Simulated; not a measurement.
# Simulated STM of Mo(100)-(2x1)-C, hollow site, part 2 of 3

What would an STM show on Mo(100)-(2x1)-C, hollow site at several biases?

Plane-wave DFT, PBE, built-in PAW (the session's first sound run).

So far, work function, upper face (eV): step 2 (relaxation) 4.24.

## (3) Band densities for the images

This step: plane-wave DFT, PBE, built-in PAW; Tersoff-Hamann images.

In the Tersoff-Hamann model the current follows the density of the states between the Fermi level and the bias, at the tip's place. That density is a faint tail, so the mesh is dense, empty bands are added and converged tightly, and narrow windows give the spectrum.

Input file input.yaml:

```yaml
crystal:
  lattice:
    - [6.3, 0.0, 0.0]
    - [0.0, 3.15, 0.0]
    - [0.0, 0.0, 24.0350850291]
  atoms:
    - { symbol: Mo, position: [0.0, 0.0, 0.3536496746] }
    - { symbol: Mo, position: [0.5, 0.0, 0.3536496746] }
    - { symbol: Mo, position: [0.25, 0.5, 0.419178879] }
    - { symbol: Mo, position: [0.75, 0.5, 0.419178879] }
    - { symbol: Mo, position: [-0.0062366666, 0.0, 0.4847549125] }
    - { symbol: Mo, position: [0.5062366666, 0.0, 0.4847549125] }
    - { symbol: Mo, position: [0.25, 0.5, 0.5453101831] }
    - { symbol: Mo, position: [0.75, 0.5, 0.553033488] }
    - { symbol: Mo, position: [0.0206672051, 0.0, 0.6170850306] }
    - { symbol: Mo, position: [0.4793327949, 0.0, 0.6170850306] }
    - { symbol: C, position: [0.25, 0.5, 0.6346432288] }
kpoints:
  mp_grid: { grid: [10, 20, 1] }
hamiltonian:
  xc: pbe
scf:
  occupations: { method: fermi_dirac, width: 0.05 }
  convergence: { dr2_threshold: 1.0e-09 }
  n_extra_bands: 23
efield:
  axis: 3
  dipole_correction: true
  ramp_position: 0.97
  ramp_width: 0.06
output:
  band_densities:
    - { e_range: [-0.3, 0] }
    - { e_range: [-1.0, 0] }
    - { e_range: [-2.0, 0] }
    - { e_range: [0, 0.3] }
    - { e_range: [0, 1.0] }
    - { e_range: [0, 2.0] }
    - { e_range: [-2.0, -1.8] }
    - { e_range: [-1.8, -1.6] }
    - { e_range: [-1.6, -1.4] }
    - { e_range: [-1.4, -1.2] }
    - { e_range: [-1.2, -1.0] }
    - { e_range: [-1.0, -0.8] }
    - { e_range: [-0.8, -0.6] }
    - { e_range: [-0.6, -0.4] }
    - { e_range: [-0.4, -0.2] }
    - { e_range: [-0.2, 0.0] }
    - { e_range: [0.0, 0.2] }
    - { e_range: [0.2, 0.4] }
    - { e_range: [0.4, 0.6] }
    - { e_range: [0.6, 0.8] }
    - { e_range: [0.8, 1.0] }
    - { e_range: [1.0, 1.2] }
    - { e_range: [1.2, 1.4] }
    - { e_range: [1.4, 1.6] }
    - { e_range: [1.6, 1.8] }
    - { e_range: [1.8, 2.0] }
  band_residual_tolerance: 0.0001
  dos: { projected: true, e_range: [-5, 4] }
  write_potential: true
  write_density: true
  volumetric_format: npy
```

Command:

```console
$ dft run input.yaml --threads 4 --pin off --max-ram 6144MiB --backend cpu --events-out ev --progress --plain --runs-dir out
```

Numbers of over 12 decimals in the logs are rounded to 6 here.

What it wrote:

```text
[...]
Crystal: 11 atoms, lattice volume = 476.976 Å³
Basis set: ecut = 420 eV, 9331 PW (Γ)
Bands: 95, of which v1, the nominal top of the filled ones, is band 72 counted from 1 (71 counted from 0)
Symmetry: 4 space group operations
[...]
k-points: 66 of 200
[...]
SCF iter   1: F=—  HF=-49803.950114 eV  |F-HF|=—  |Δ(HF+E_count)|=         —  Δρ=8.23e-3  dr2=1.22e0  ethr=1.77e-3  p=-0.046 e·Å  D=-1.75e-2 V/Å  ΔV_dip=0.42 eV  dr2_dipole=9.72e-3  V_vac-E_F(+/−)=4.43/4.01 eV  ⟨swp⟩=8.0  Hψ=28842  notcnv=0  defer=129
[...]
SCF iter  12: F=-49803.879615 eV  HF=-49803.879615 eV  |F-HF|=3.35e-10  |Δ(HF+E_count)|=   1.48e-9  Δρ=2.44e-7  dr2=7.24e-10  ethr=1.00e-12  p=-0.036 e·Å  D=-1.37e-2 V/Å  ΔV_dip=0.33 eV  dr2_dipole=9.43e-13  V_vac-E_F(+/−)=4.27/3.94 eV  ⟨swp⟩=16.9  Hψ=22217  notcnv=0
SCF 1 converged in 12 iterations: F = -49803.879615 eV  dr2 = 7.24e-10
[...]
NSCF: frozen V_eff on 38 k-points
efield: sawtooth ramp at fractional position 0.9700 (kept from the solve that this one continues, or follows in the run), width 0.0600; the density the first Hamiltonian is built on has a dipole p = -0.036 e·Å; the dipole correction subtracts the counter field D = -1.37e-2 V/Å, which shifts the + side's vacuum level by +0.33 eV against the − side's; the planar-averaged density in the ramp window peaks in size at 1.8e-6 e/Å³
WARN: The output density's exchange-correlation potential varies sharply where the density is thin. Do not read a vacuum level from v_tot or v_xc, or from such a field of the output density. On a cell that repeats whose density bears no net charge and no dipole along the vacuum's axis use v_es (v_loc + v_h of the components); under efield.dipole_correction with no amplitude use v_es + v_field, which holds any externa [...]
SCF converged after 12 iterations
Free energy (F): -49803.879615 eV
[...]
Internal energy: -49803.785211 eV  (E = F + TS)
E sigma→0 (E₀):  -49803.832413 eV
Entropy (-TS):   -0.094403 eV (-8.582 meV/atom)
Fermi energy:    4.402831 eV
Dipole field:    D = -0.013729 V/Å  (p = -0.036189 e·Å, saw-weighted, corrected)
Work function:   Φ+ = 4.2739 eV   Φ− = 3.9439 eV
[...]
--- Band table (eV; the first three rows and the last of 66) ---
  k-point 0: bands = [... 68 lower, 3.7227, 3.8828, 4.2233, 4.2772, 4.2906, 4.3409, 4.3914, 4.5283, ... 19 higher]
  k-point 1: bands = [... 68 lower, 3.8378, 3.9519, 4.0449, 4.1802, 4.2752, 4.3272, 4.5290, 4.6564, ... 19 higher]
  k-point 2: bands = [... 68 lower, 3.8448, 3.8556, 4.0853, 4.1871, 4.2574, 4.3800, 4.8062, 4.8304, ... 19 higher]
  k-point 65: bands = [... 68 lower, 3.8796, 3.9999, 4.1716, 4.4430, 4.9392, 5.1009, 5.1652, 5.3623, ... 19 higher]
--- Band densities, each state counted as filled ---
  window                                       electrons  max residual (eV)  cut levels
  e_range: [-0.3, 0]                            3.390000             5.4e-6           0
  e_range: [-1, 0]                             10.360000             5.4e-6           0
  e_range: [-2, 0]                             23.270000             5.4e-6           0
  e_range: [0, 0.3]                             2.700000             2.9e-5           0
  e_range: [0, 1]                              10.960000             3.7e-5           0
  e_range: [0, 2]                              27.940000             3.4e-5           0
  e_range: [-2, -1.8]                           2.720000             3.0e-6           0
  e_range: [-1.8, -1.6]                         2.230000             3.0e-6           0
  e_range: [-1.6, -1.4]                         3.060000             2.7e-6           0
  e_range: [-1.4, -1.2]                         2.780000             2.8e-6           0
  e_range: [-1.2, -1]                           2.120000             2.7e-6           0
  e_range: [-1, -0.8]                           1.800000             3.1e-6           0
  e_range: [-0.8, -0.6]                         2.040000             2.9e-6           0
  e_range: [-0.6, -0.4]                         2.190000             3.0e-6           0
  e_range: [-0.4, -0.2]                         1.800000             3.1e-6           0
  e_range: [-0.2, 0]                            2.530000             5.4e-6           0
  e_range: [0, 0.2]                             1.920000             2.8e-5           0
  e_range: [0.2, 0.4]                           1.770000             2.9e-5           0
  e_range: [0.4, 0.6]                           2.210000             3.7e-5           0
  e_range: [0.6, 0.8]                           2.400000             3.3e-5           0
  e_range: [0.8, 1]                             2.660000             3.4e-5           0
  e_range: [1, 1.2]                             3.990000             3.4e-5           0
  e_range: [1.2, 1.4]                           3.420000             3.4e-5           0
  e_range: [1.4, 1.6]                           3.830000             3.4e-5           0
  e_range: [1.6, 1.8]                           2.710000             3.4e-5           0
  e_range: [1.8, 2]                             3.030000             3.4e-5           0
```

Elapsed: 3 min, on 4 threads of Arm Neoverse V2, shared host; peak memory 3.3 GiB; 12 min of CPU time.

In the SCF lines HF is the Harris–Foulkes energy and dr2 the Hartree energy of the density residual, in eV; the loop may stop once dr2 is under the threshold and the program's other checks hold. Hψ counts applications of the Hamiltonian.

This step gave:

```yaml
energy_at_zero_smearing: -49803.8324 eV
work_function_upper_face: 4.274 eV
work_function_lower_face: 3.944 eV
dipole_along_the_normal: -0.03619 e·Å
decay_constant_at_minus_0p3_v: 1.058 Å⁻¹
decay_constant_at_minus_1_v: 1.080 Å⁻¹
decay_constant_at_minus_2_v: 1.117 Å⁻¹
decay_constant_at_plus_0p3_v: 1.057 Å⁻¹
decay_constant_at_plus_1_v: 1.042 Å⁻¹
decay_constant_at_plus_2_v: 1.024 Å⁻¹
step_between_the_vacuum_levels: 0.3300 eV
```

Tip height over the top atom over a1 and a2. Constant current at the density 1.612e-04 e/Å^3, sample bias +1 V.

Values in Å, 12 rows by 16 columns, each cell a mean:
```
3.58 3.57 3.55 3.53 3.52 3.54 3.56 3.58 3.58 3.55 3.52 3.49 3.49 3.51 3.55 3.57
3.56 3.56 3.53 3.51 3.50 3.52 3.54 3.56 3.56 3.54 3.51 3.48 3.48 3.50 3.54 3.56
3.54 3.53 3.51 3.48 3.48 3.49 3.52 3.54 3.54 3.52 3.49 3.46 3.46 3.48 3.52 3.54
3.52 3.50 3.48 3.45 3.44 3.46 3.49 3.51 3.52 3.50 3.46 3.44 3.44 3.46 3.49 3.51
3.49 3.48 3.45 3.42 3.41 3.43 3.46 3.49 3.49 3.47 3.45 3.42 3.42 3.44 3.47 3.49
3.48 3.47 3.43 3.40 3.40 3.42 3.45 3.48 3.48 3.46 3.44 3.41 3.41 3.43 3.46 3.48
3.49 3.47 3.44 3.41 3.40 3.42 3.45 3.48 3.49 3.47 3.44 3.41 3.41 3.43 3.46 3.48
3.50 3.49 3.46 3.43 3.43 3.45 3.47 3.50 3.50 3.48 3.45 3.43 3.42 3.45 3.48 3.50
3.53 3.52 3.49 3.47 3.46 3.48 3.50 3.53 3.53 3.51 3.48 3.45 3.45 3.47 3.50 3.53
3.55 3.55 3.52 3.50 3.49 3.51 3.53 3.55 3.55 3.53 3.50 3.47 3.47 3.49 3.53 3.55
3.57 3.57 3.54 3.52 3.52 3.53 3.55 3.57 3.57 3.55 3.52 3.49 3.48 3.51 3.54 3.57
3.58 3.57 3.55 3.53 3.53 3.54 3.56 3.58 3.58 3.55 3.52 3.49 3.49 3.52 3.55 3.57
```
Columns: a1 from 0 to 0.978; rows upwards: a2 from 0 to 0.958.

Tip height over the top atom over a1 and a2. Constant current at the density 3.281e-04 e/Å^3, sample bias +2 V.

Ten even steps from '0' (3.25 Å) to '9' (3.62 Å):
```
99865445679999988889999
99865445678999988888999
98765434678999988788999
98764334578999887778899
88754333567898877778888
87653223467888877677888
87643212457788776667788
76542112356777766666777
76532001346777665556777
66431001245677665556677
65431001245666655556666
65431000245666655555666
65431001245666655556666
66431001245677665556677
76532001346777665556777
76542112356777766666777
87643212457788776667788
87653223467888877677888
88754333567898877778888
98764334578999887778899
98765434678999988788999
99865445678999988888999
99865445679999988889999
99865445679999988889999
```
Columns: a1 from 0 to 0.978; rows upwards: a2 from 0 to 0.958.

Tip height over the top atom over a1 and a2. Constant current at the density 7.217e-05 e/Å^3, sample bias -1 V.

Ten even steps from '_' (3.26 Å) to '@' (3.66 Å):
```
**++--::..______..--==**##%%@@@@@@@@@@@@%%%%**
**++--::..______..--==**##%%@@@@@@@@@@@@%%%%**
**++--::..______..--==**##%%%%@@@@@@@@@@%%##**
**==--::..______..--==++##%%%%@@@@@@@@@@%%##**
**==--::..______..--==++##%%%%@@@@@@@@@@%%##**
**==--::________..--==++**##%%@@@@@@@@@@%%##**
**==--::________..--==++**##%%@@@@@@@@%%%%##**
++==--::________..::==++**##%%%%@@@@@@%%%%##**
++==--..________..::==++**##%%%%@@@@@@%%%%##**
++==--..________..::==++**##%%%%@@@@@@%%%%##**
++==--..________..::==++**##%%%%@@@@%%%%%%##**
++==--..________..::==++**##%%%%@@@@%%%%%%##**
++==--..________..::==++**##%%%%@@@@%%%%%%##**
++==--..________..::==++**##%%%%@@@@@@%%%%##**
++==--..________..::==++**##%%%%@@@@@@%%%%##**
++==--::________..::==++**##%%%%@@@@@@%%%%##**
**==--::________..--==++**##%%@@@@@@@@%%%%##**
**==--::________..--==++**##%%@@@@@@@@@@%%##**
**==--::..______..--==++##%%%%@@@@@@@@@@%%##**
**==--::..______..--==++##%%%%@@@@@@@@@@%%##**
**++--::..______..--==**##%%%%@@@@@@@@@@%%##**
**++--::..______..--==**##%%@@@@@@@@@@@@%%%%**
**++--::..______..--==**##%%@@@@@@@@@@@@%%%%**
**++--::..______..--==**##%%@@@@@@@@@@@@%%%%**
```
Columns: a1 from 0 to 0.978; rows upwards: a2 from 0 to 0.958.

Tip height over the top atom over a1 and a2. Constant current at the density 9.218e-05 e/Å^3, sample bias -2 V.

Ten even steps from '_' (3.27 Å) to '@' (3.65 Å):
```
**==--..________..::==++##%%%%@@@@@@@@@@%%##**
**==--..________..::==++##%%%%@@@@@@@@@@%%##**
**==--..________..::==++##%%%%@@@@@@@@@@%%##**
**==--..________..::==++##%%%%@@@@@@@@@@%%##**
**==--..________..::==++##%%%%@@@@@@@@@@%%##**
**==--::________..--==++**##%%@@@@@@@@@@%%##**
**==--::________..--==++**##%%@@@@@@@@@@%%##**
**==--::________..--==++**##%%@@@@@@@@@@%%##**
**==--::..______..--==++**##%%@@@@@@@@@@%%##**
**==--::..______..--==++**##%%@@@@@@@@%%%%##**
**==--::..______..--==++**##%%@@@@@@@@%%%%##**
**==--::..______..--==++**##%%@@@@@@@@%%%%##**
**==--::..______..--==++**##%%@@@@@@@@%%%%##**
**==--::..______..--==++**##%%@@@@@@@@%%%%##**
**==--::..______..--==++**##%%@@@@@@@@@@%%##**
**==--::________..--==++**##%%@@@@@@@@@@%%##**
**==--::________..--==++**##%%@@@@@@@@@@%%##**
**==--::________..--==++**##%%@@@@@@@@@@%%##**
**==--..________..::==++##%%%%@@@@@@@@@@%%##**
**==--..________..::==++##%%%%@@@@@@@@@@%%##**
**==--..________..::==++##%%%%@@@@@@@@@@%%##**
**==--..________..::==++##%%%%@@@@@@@@@@%%##**
**==--..________..::==++##%%%%@@@@@@@@@@%%##**
**==--..________..::==++##%%%%@@@@@@@@@@%%##**
```
Columns: a1 from 0 to 0.978; rows upwards: a2 from 0 to 0.958.

Density over a1 and a2. Constant height 3.5 Å over the top atom, sample bias +0.3 V.

Values in units of 1e-5 e/Å³, 12 rows by 16 columns, each cell a mean:
```
2.6 2.5 2.4 2.3 2.3 2.4 2.4 2.5 2.6 2.6 2.6 2.6 2.6 2.6 2.6 2.6
2.5 2.5 2.4 2.3 2.3 2.3 2.4 2.5 2.6 2.6 2.6 2.5 2.5 2.6 2.6 2.6
2.5 2.4 2.3 2.2 2.2 2.3 2.4 2.4 2.5 2.5 2.5 2.5 2.5 2.5 2.5 2.5
2.4 2.3 2.2 2.2 2.2 2.2 2.3 2.4 2.4 2.5 2.4 2.4 2.4 2.4 2.5 2.4
2.4 2.3 2.2 2.1 2.1 2.2 2.2 2.3 2.4 2.4 2.4 2.3 2.3 2.4 2.4 2.4
2.3 2.3 2.2 2.1 2.1 2.1 2.2 2.3 2.4 2.4 2.3 2.3 2.3 2.3 2.4 2.4
2.3 2.3 2.2 2.1 2.1 2.1 2.2 2.3 2.4 2.4 2.4 2.3 2.3 2.3 2.4 2.4
2.4 2.3 2.2 2.2 2.1 2.2 2.3 2.4 2.4 2.4 2.4 2.4 2.4 2.4 2.4 2.4
2.4 2.4 2.3 2.2 2.2 2.2 2.3 2.4 2.5 2.5 2.5 2.4 2.4 2.5 2.5 2.5
2.5 2.4 2.3 2.3 2.3 2.3 2.4 2.5 2.5 2.6 2.5 2.5 2.5 2.5 2.6 2.5
2.6 2.5 2.4 2.3 2.3 2.4 2.4 2.5 2.6 2.6 2.6 2.6 2.6 2.6 2.6 2.6
2.6 2.5 2.4 2.3 2.3 2.4 2.5 2.6 2.6 2.6 2.6 2.6 2.6 2.6 2.6 2.6
```
Columns: a1 from 0 to 0.978; rows upwards: a2 from 0 to 0.958.

Local density of states 4 A over the top atom against energy, zero at the Fermi level; values in e/(Å³ eV):

```
energy (eV)  mean over the cell  over C (atom 11)  over Mo (atom 9)
      -1.90              2.7e-6            2.4e-6            2.4e-6
      -1.70              3.0e-6            2.2e-6            2.8e-6
      -1.50              6.9e-6            3.9e-6            6.3e-6
      -1.30              1.0e-5            5.8e-6            9.4e-6
      -1.10              5.3e-6            3.1e-6            5.4e-6
      -0.90              5.8e-6            3.5e-6            6.0e-6
      -0.70              8.9e-6            7.6e-6            8.9e-6
      -0.50              9.6e-6            8.3e-6            9.6e-6
      -0.30              1.9e-5            1.3e-5            1.9e-5
      -0.10              8.0e-5            4.8e-5            8.2e-5
       0.10              2.9e-5            2.1e-5            3.1e-5
       0.30              3.8e-5            4.7e-5            4.1e-5
       0.50              5.2e-5            5.5e-5            5.7e-5
       0.70              8.4e-5            7.7e-5            9.8e-5
       0.90              8.2e-5            4.4e-5            9.8e-5
       1.10              1.3e-4            4.2e-5            1.6e-4
       1.30              6.3e-5            2.7e-5            8.5e-5
       1.50              4.6e-5            2.4e-5            5.5e-5
       1.70              2.7e-5            2.7e-5            3.1e-5
       1.90              4.3e-5            4.1e-5            5.0e-5
```

States from -1 to 0 eV. Planar mean of the window's density against height over the top atom:

```
height over the top atom (Å)  planar mean of the window's density (e/Å³)
                        1.50                                     0.00423
                        1.75                                     0.00259
                        2.00                                     0.00158
                        2.25                                      9.6e-4
                        2.50                                      5.8e-4
                        2.75                                      3.5e-4
                        3.00                                      2.1e-4
                        3.25                                      1.2e-4
                        3.50                                      7.2e-5
                        3.75                                      4.2e-5
                        4.00                                      2.5e-5
                        4.25                                      1.4e-5
                        4.50                                      8.3e-6
                        4.75                                      4.8e-6
                        5.00                                      2.8e-6
                        5.25                                      1.6e-6
                        5.50                                      9.1e-7
                        5.75                                      5.2e-7
                        6.00                                      3.0e-7
                        6.25                                      1.7e-7
                        6.50                                      9.9e-8
                        6.75                                      5.7e-8
                        7.00                                      3.4e-8
```

Projected DOS per atom over height of the atomic layer and energy from the Fermi level. Layers: Mo2 Mo2 Mo2 Mo2 Mo2C from below.

Ten even steps from '_' (0.13 states/eV) to '@' (2.50 states/eV), each cell a mean:
```
--++::==::
++######--
--++**++--
##++++++::
@@******++
++========
++::--::--
**..::..--
@@......--
@@::..::..
++::..::--
++----====
++--====--
++======::
==++====--
==##++++--
==##****--
==**++--..
..----::..
..==++++==
..++##==--
__..::--::
```
Columns: height of the atomic layer (Å) from 8.5 to 15.0 (not evenly spaced); rows upwards: energy from the Fermi level (eV) from -4.97 to 2.87.

Band density in the ca plane at fractional y = 0.500, with atoms of Mo and C within 0.2 Å of it.

Values in units of 1e-2 Å⁻³, 9 rows by 16 columns, each cell a mean:
```
1.3 1.6 0.7 0.8 0.7 0.6 0.7 0.7 0.5 0.4 0.1 0.0 0.0 0.0 0.0 0.0
0.7 0.7 1.4 2.4 0.7 1.2 2.5 0.9 0.5 0.4 0.1 0.0 0.0 0.0 0.0 0.0
0.7 0.6 1.5 2.6 0.7 1.2 2.7 0.8 0.5 0.4 0.1 0.0 0.0 0.0 0.0 0.0
1.2 1.4 0.8 1.1 0.7 0.7 0.9 0.8 0.5 0.4 0.1 0.0 0.0 0.0 0.0 0.0
1.4 1.8 0.5 0.6 0.7 0.5 0.4 0.4 0.5 0.3 0.1 0.0 0.0 0.0 0.0 0.0
0.8 1.1 1.0 1.7 0.7 1.2 1.9 0.5 0.6 0.2 0.0 0.0 0.0 0.0 0.0 0.0
0.5 0.5 1.5 2.6 0.9 3.3 3.9 1.7 2.0 0.3 0.0 0.0 0.0 0.0 0.0 0.0
0.7 0.9 1.2 2.1 0.7 1.6 2.4 0.7 0.8 0.2 0.0 0.0 0.0 0.0 0.0 0.0
1.4 1.7 0.5 0.6 0.7 0.6 0.5 0.3 0.5 0.3 0.1 0.0 0.0 0.0 0.0 0.0
```
Columns run along c (16.0 Å, from fractional 0.29 to 0.96 of the cell), rows up along a (6.3 Å). Atoms in or near the plane, at fractional coordinates: Mo at (0.42, 0.25), Mo at (0.42, 0.75), Mo at (0.55, 0.25), Mo at (0.55, 0.75), C at (0.63, 0.25).

Band density in the ca plane at fractional y = 0.500, with atoms of Mo and C within 0.2 Å of it.

Values in Å⁻³, 9 rows by 16 columns, each cell a mean:
```
0.03 0.04 0.03 0.03 0.02 0.02 0.02 0.03 0.02 0.01 0.00 0.00 0.00 0.00 0.00 0.00
0.02 0.03 0.07 0.10 0.03 0.05 0.11 0.04 0.02 0.01 0.00 0.00 0.00 0.00 0.00 0.00
0.02 0.02 0.07 0.11 0.03 0.05 0.13 0.04 0.02 0.01 0.00 0.00 0.00 0.00 0.00 0.00
0.03 0.04 0.03 0.04 0.03 0.03 0.03 0.04 0.02 0.01 0.00 0.00 0.00 0.00 0.00 0.00
0.03 0.05 0.02 0.02 0.02 0.02 0.02 0.02 0.02 0.01 0.00 0.00 0.00 0.00 0.00 0.00
0.02 0.03 0.05 0.06 0.03 0.06 0.07 0.02 0.02 0.01 0.00 0.00 0.00 0.00 0.00 0.00
0.01 0.02 0.07 0.12 0.03 0.08 0.13 0.04 0.06 0.01 0.00 0.00 0.00 0.00 0.00 0.00
0.02 0.03 0.06 0.09 0.03 0.07 0.10 0.02 0.03 0.01 0.00 0.00 0.00 0.00 0.00 0.00
0.03 0.05 0.02 0.02 0.03 0.03 0.02 0.02 0.02 0.01 0.00 0.00 0.00 0.00 0.00 0.00
```
Columns run along c (16.0 Å, from fractional 0.29 to 0.96 of the cell), rows up along a (6.3 Å). Atoms in or near the plane, at fractional coordinates: Mo at (0.42, 0.25), Mo at (0.42, 0.75), Mo at (0.55, 0.25), Mo at (0.55, 0.75), C at (0.63, 0.25).

(Continued in part 3 of 3.)

[Logs are printed without paths, hosts, clocks, repeated set-up lines and the standing remarks that a program may print on its own settings, such as how far it seeks lower states.]

[Hosts, paths, dates, database ids (printed as entryN), source tags and the programs' standing remarks are cut or masked in the printed files.]
